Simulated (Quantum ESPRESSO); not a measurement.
# Band extrema and thermoelectric coefficients of InGa3As4 (ordered alloy, x = 0.75, cubic ordering, run in its primitive cell, cell built by hand), part 5 of 6

How do electrons and holes move in InGa3As4 (ordered alloy, x = 0.75, cubic ordering, run in its primitive cell, cell built by hand)? Find the band edges, their curvature and the transport coefficients against doping.

Quantum ESPRESSO 7.5; DFT PBEsol, scalar-relativistic, plane waves, GBRV ultrasoft pseudopotentials.

So far, gap on the ground-state mesh (eV): step 2 (a first look on a coarse mesh) 0.150; step 3 (relaxing the structure) 0.101. The relaxed cell has a = 5.762 Å (conventional setting).

The structure was built from a prototype and need not be the compound's stable phase.

### 6. Bands along a path

Eigenvalues along a path through the zone show the dispersion between the points of the mesh.

A path through the symmetry points, for the eye.

Contents of bands.in:

```
&CONTROL
  verbosity = 'high'
  calculation = 'bands'
  prefix      = 'x'
  outdir      = './tmp'
  pseudo_dir  = './pseudo'
/
&SYSTEM
  nbnd = 59
  ibrav       = 0
  nat         = 8
  ntyp        = 3
  ecutwfc     = 45.0
  ecutrho     = 270.0
  occupations = 'smearing'
  smearing    = 'gaussian'
  degauss     = 0.002
/
&ELECTRONS
  diago_full_acc = .true.
  diago_thr_init = 1.0d-9
  conv_thr         = 1.0d-12
  mixing_beta      = 0.7
  electron_maxstep = 100
/
ATOMIC_SPECIES
 Ga     69.7230  Ga.upf
 In    114.8180  In.upf
 As     74.9216  As.upf
CELL_PARAMETERS angstrom
     5.761648805    0.000000000    0.000000000
     0.000000000    5.761648805    0.000000000
     0.000000000    0.000000000    5.761648805
ATOMIC_POSITIONS crystal
 Ga     0.000000000   0.000000000   0.500000000
 Ga     0.000000000   0.500000000   0.000000000
 Ga     0.500000000   0.000000000   0.000000000
 In     0.500000000   0.500000000   0.500000000
 As     0.240563971   0.240563971   0.759436029
 As     0.240563971   0.759436029   0.240563971
 As     0.759436029   0.240563971   0.240563971
 As     0.759436029   0.759436029   0.759436029
K_POINTS crystal
 50
   0.000000000  0.000000000  0.000000000 1
   0.000000000  0.062500000  0.000000000 1
   0.000000000  0.125000000  0.000000000 1
   0.000000000  0.187500000  0.000000000 1
   0.000000000  0.250000000  0.000000000 1
   0.000000000  0.312500000  0.000000000 1
   0.000000000  0.375000000  0.000000000 1
   0.000000000  0.437500000  0.000000000 1
      [... 42 more points cut here ...]
```

Started as:

```console
> OMP_NUM_THREADS=1 mpirun -n 8 pw.x -nk 8 -in bands.in > bands.out
```

What it wrote:

```text
[banner, memory and clock lines left out]
Program PWSCF v.7.5

     Atomic positions and unit cell read from directory:
     ./tmp/x.save/

     Message from routine setup:
     using ibrav=0 with symmetry is DISCOURAGED, use correct ibrav instead

     G-vector sticks info

     bravais-lattice index     =            0
     lattice parameter (alat)  =      10.8879  a.u.
     unit-cell volume          =    1290.7346 (a.u.)^3
     number of atoms/cell      =            8
     number of atomic types    =            3
     number of electrons       =        90.00
     number of Kohn-Sham states=           59
     kinetic-energy cutoff     =      45.0000  Ry
     charge density cutoff     =     270.0000  Ry
     Exchange-correlation= SLA  PW   PSX  PSC
                           (   1   4  10   8   0   0   0)

     celldm(1)=  10.887938  celldm(2)=   0.000000  celldm(3)=   0.000000
     celldm(4)=   0.000000  celldm(5)=   0.000000  celldm(6)=   0.000000

     crystal axes: (cart. coord. in units of alat)
               a(1) = (   1.000000   0.000000   0.000000 )
               a(2) = (   0.000000   1.000000   0.000000 )
               a(3) = (   0.000000   0.000000   1.000000 )

     reciprocal axes: (cart. coord. in units 2 pi/alat)
               b(1) = (  1.000000  0.000000  0.000000 )
               b(2) = (  0.000000  1.000000  0.000000 )
               b(3) = (  0.000000  0.000000  1.000000 )

     PseudoPot. # 1 for Ga read from file:
     ./pseudo/Ga.upf
     Pseudo is Ultrasoft + core correction, Zval = 19.0
     Using radial grid of  871 points,  6 beta functions with:
                l(1) =   0
                l(2) =   0
                l(3) =   1
                l(4) =   1
                l(5) =   2
                l(6) =   2
     Q(r) pseudized with  8 coefficients,  rinner =    1.250   1.250   1.250
                                                       1.250   1.250

     PseudoPot. # 2 for In read from file:
     ./pseudo/In.upf
     Pseudo is Ultrasoft + core correction, Zval = 13.0
     Using radial grid of  889 points,  6 beta functions with:
                l(1) =   0
                l(2) =   0
                l(3) =   1
                l(4) =   1
                l(5) =   2
                l(6) =   2
     Q(r) pseudized with  6 coefficients,  rinner =    1.400   1.400   1.400
                                                       1.400   1.400

     PseudoPot. # 3 for As read from file:
     ./pseudo/As.upf
     Pseudo is Ultrasoft + core correction, Zval =  5.0
     Using radial grid of  875 points,  6 beta functions with:
                l(1) =   0
                l(2) =   0
                l(3) =   1
                l(4) =   1
                l(5) =   2
                l(6) =   2
     Q(r) pseudized with  8 coefficients,  rinner =    1.300   1.300   1.300
                                                       1.300   1.300

     atomic species   valence    mass     pseudopotential
     Ga               19.00    69.72300     Ga( 1.00)
     In               13.00   114.81800     In( 1.00)
     As                5.00    74.92160     As( 1.00)

     24 Sym. Ops. (no inversion) found

   Cartesian axes

     site n.     atom                  positions (alat units)
         1        Ga     tau(   1) = (   0.0000000   0.0000000   0.5000000  )
         2        Ga     tau(   2) = (   0.0000000   0.5000000   0.0000000  )
         3        Ga     tau(   3) = (   0.5000000   0.0000000   0.0000000  )
         4        In     tau(   4) = (   0.5000000   0.5000000   0.5000000  )
         5        As     tau(   5) = (   0.2405640   0.2405640   0.7594360  )
         6        As     tau(   6) = (   0.2405640   0.7594360   0.2405640  )
         7        As     tau(   7) = (   0.7594360   0.2405640   0.2405640  )
         8        As     tau(   8) = (   0.7594360   0.7594360   0.7594360  )

   Crystallographic axes

     site n.     atom                  positions (cryst. coord.)
         1        Ga     tau(   1) = (  0.0000000  0.0000000  0.5000000  )
         2        Ga     tau(   2) = (  0.0000000  0.5000000  0.0000000  )
         3        Ga     tau(   3) = (  0.5000000  0.0000000  0.0000000  )
         4        In     tau(   4) = (  0.5000000  0.5000000  0.5000000  )
         5        As     tau(   5) = (  0.2405640  0.2405640  0.7594360  )
         6        As     tau(   6) = (  0.2405640  0.7594360  0.2405640  )
         7        As     tau(   7) = (  0.7594360  0.2405640  0.2405640  )
         8        As     tau(   8) = (  0.7594360  0.7594360  0.7594360  )

     number of k points=    50  Gaussian smearing, width (Ry)=  0.0020
                       cart. coord. in units 2pi/alat
        k(    1) = (   0.0000000   0.0000000   0.0000000), wk =   0.0400000
        k(    2) = (   0.0000000   0.0625000   0.0000000), wk =   0.0400000
        k(    3) = (   0.0000000   0.1250000   0.0000000), wk =   0.0400000
        k(    4) = (   0.0000000   0.1875000   0.0000000), wk =   0.0400000
        k(    5) = (   0.0000000   0.2500000   0.0000000), wk =   0.0400000
        k(    6) = (   0.0000000   0.3125000   0.0000000), wk =   0.0400000
        [...]

                       cryst. coord.
        k(    1) = (   0.0000000   0.0000000   0.0000000), wk =   0.0400000
        k(    2) = (   0.0000000   0.0625000   0.0000000), wk =   0.0400000
        k(    3) = (   0.0000000   0.1250000   0.0000000), wk =   0.0400000
        k(    4) = (   0.0000000   0.1875000   0.0000000), wk =   0.0400000
        k(    5) = (   0.0000000   0.2500000   0.0000000), wk =   0.0400000
        k(    6) = (   0.0000000   0.3125000   0.0000000), wk =   0.0400000
        [...]

     Dense  grid:    96969 G-vectors     FFT dimensions: (  60,  60,  60)

     Smooth grid:    52515 G-vectors     FFT dimensions: (  48,  48,  48)

     Dynamical RAM for                 wfc:       5.92 MB

     Dynamical RAM for     wfc (w. buffer):       5.92 MB

     Dynamical RAM for           str. fact:       4.44 MB

     Dynamical RAM for           local pot:       0.00 MB

     Dynamical RAM for          nlocal pot:      14.46 MB

     Dynamical RAM for                qrad:       3.96 MB

     Dynamical RAM for          rho,v,vnew:       9.38 MB

     Dynamical RAM for           G-vectors:       5.95 MB

     Dynamical RAM for          h,s,v(r/c):       0.64 MB

     Dynamical RAM for          <psi|beta>:       0.13 MB

     Dynamical RAM for                 psi:      11.85 MB

     Dynamical RAM for                hpsi:      11.85 MB

     Dynamical RAM for                spsi:      11.85 MB

     Dynamical RAM for      wfcinit/wfcrot:      11.93 MB

     Dynamical RAM for           addusdens:      36.44 MB

     The potential is recalculated from file :
     ./tmp/x.save/charge-density

     Starting wfcs are   61 randomized atomic wfcs

     Band Structure Calculation
     Davidson diagonalization with overlap

     Computing kpt #:     1  of     7 on this pool

     Computing kpt #:     2  of     7 on this pool

     Computing kpt #:     3  of     7 on this pool

     Computing kpt #:     4  of     7 on this pool

     Computing kpt #:     5  of     7 on this pool

     Computing kpt #:     6  of     7 on this pool

     Computing kpt #:     7  of     7 on this pool

     ethr =  1.00E-09,  avg # of iterations = 56.4

     End of band structure calculation

          k = 0.0000 0.0000 0.0000 (  6619 PWs)   bands (ev):

   -87.2202 -87.2202 -87.2202 -87.2201 -87.2201 -87.2201 -87.2078 -87.2078
   -87.2078  -7.9021  -7.9021  -7.9021  -7.8054  -7.8054  -7.8054  -7.7750
    -7.7750  -7.7750  -7.7645  -7.7610  -7.7610  -7.7376  -7.7340  -7.7340
    -7.3647  -7.3647  -7.3647  -7.2367  -7.2367  -5.5703  -3.1856  -3.1856
    -3.1856   0.1264   0.1264   0.8139   4.2791   4.2791   4.2791   4.4041
     4.4041   4.4041   6.9325   6.9325   6.9325   7.0338   8.3431   8.3431
     8.3431   8.4988   8.7108   8.7108  10.7067  10.7067  10.7067  14.3058
    16.6487  16.6487  16.6702

          k = 0.0000 0.0625 0.0000 (  6603 PWs)   bands (ev):

   -87.2202 -87.2202 -87.2201 -87.2201 -87.2201 -87.2200 -87.2078 -87.2078
   -87.2077  -7.9017  -7.9017  -7.9014  -7.8064  -7.8053  -7.8053  -7.7755
    -7.7755  -7.7751  -7.7641  -7.7609  -7.7607  -7.7377  -7.7343  -7.7340
    -7.3653  -7.3650  -7.3650  -7.2367  -7.2366  -5.5553  -3.2301  -3.1834
    -3.1834   0.1310   0.1714   0.8380   4.2478   4.2635   4.2635   4.3592
     4.4038   4.4038   6.4746   6.8894   6.8894   7.4785   8.3321   8.4114
     8.4114   8.5790   8.7734   8.7805  10.6460  10.7745  10.7745  14.4001
    16.3061  16.4603  16.4821

          k = 0.0000 0.1250 0.0000 (  6599 PWs)   bands (ev):

   -87.2201 -87.2201 -87.2201 -87.2201 -87.2201 -87.2200 -87.2077 -87.2077
   -87.2077  -7.9005  -7.9005  -7.8995  -7.8092  -7.8048  -7.8048  -7.7770
[...]
15.7622  16.0190  16.0190

          k = 0.0000 0.1875 0.0000 (  6591 PWs)   bands (ev):

[...]
8.9365   9.0390   9.2874   9.2957  10.2591  11.2582  11.2582  14.9838
    15.2298  15.3960  15.3960

     [... levels at further points cut ...]
          k = 0.5000 0.5000 0.0000 (  6536 PWs)   bands (ev):

   -87.2200 -87.2199 -87.2199 -87.2199 -87.2199 -87.2198 -87.2076 -87.2076
   -87.2075  -7.8866  -7.8697  -7.8697  -7.8602  -7.7979  -7.7979  -7.7961
    -7.7959  -7.7945  -7.7503  -7.7488  -7.7488  -7.7442  -7.7415  -7.7415
    -7.3866  -7.3796  -7.3796  -7.2349  -7.2327  -4.0916  -4.0017  -4.0017
    -3.8519   1.3112   1.3112   1.3457   1.7621   3.6322   3.6993   3.7589
     3.7589   5.4456   5.7668   5.9323   5.9323   9.2779   9.2779   9.8163
     9.8255  11.8715  12.2627  12.2642  12.2642  12.3425  12.4075  12.4075
    12.4202  12.4953  12.7181

     XML data file, pseudopotentials, collected wavefunctions
```

Run time: 62 s. Hardware: 8 MPI ranks of Arm Neoverse V1, shared host; peak memory 0.13 GiB.

The electronic bands at the labelled points (eV, zero at the Fermi or highest occupied level of the dense run; v1 is the highest filled band, c1 the lowest empty one):

```tsv
point	v4	v3	v2	v1	c1	c2	c3	c4
Γ	-2.58	-0.05	-0.05	-0.05	0.05	1.36	1.36	1.36
halfway	-2.38	-2.03	-0.64	-0.64	1.39	1.77	2.35	2.37
X	-1.83	-1.83	-1.47	-1.47	1.88	1.91	2.85	3.18
halfway	-2.32	-2.15	-1.27	-1.24	2.67	2.91	3.13	3.16
M	-1.54	-1.22	-1.05	-1.05	2.29	2.29	2.83	2.84
halfway	-2.35	-2.22	-1.30	-0.30	1.68	2.13	2.44	2.66
Γ	-2.58	-0.05	-0.05	-0.05	0.05	1.36	1.36	1.36
halfway	-1.99	-1.99	-0.66	-0.66	1.15	2.08	2.08	2.17
R	-1.24	-0.89	-0.89	-0.89	0.69	0.69	0.69	1.24
halfway	-1.76	-1.59	-1.57	-1.21	1.87	2.17	2.77	2.94
X	-1.83	-1.83	-1.47	-1.47	1.88	1.91	2.85	3.18
jump to R	-1.24	-0.89	-0.89	-0.89	0.69	0.69	0.69	1.24
halfway	-1.48	-1.22	-1.00	-1.00	1.72	1.72	1.88	2.31
M	-1.54	-1.22	-1.05	-1.05	2.29	2.29	2.83	2.84
```

On this path the gap is direct, 0.10 eV, with the valence top at Γ and the conduction bottom at Γ.

(Continued in part 6 of 6.)

[Launcher and loader lines and one remark on files are left out of these logs.]

[Logs are printed without paths, hosts, clocks, repeated set-up lines and the standing remarks that a program may print on its own settings, such as how far it seeks lower states.]

[Hosts, paths, dates, database ids (printed as entryN), source tags and the programs' standing remarks are cut or masked in the printed files.]
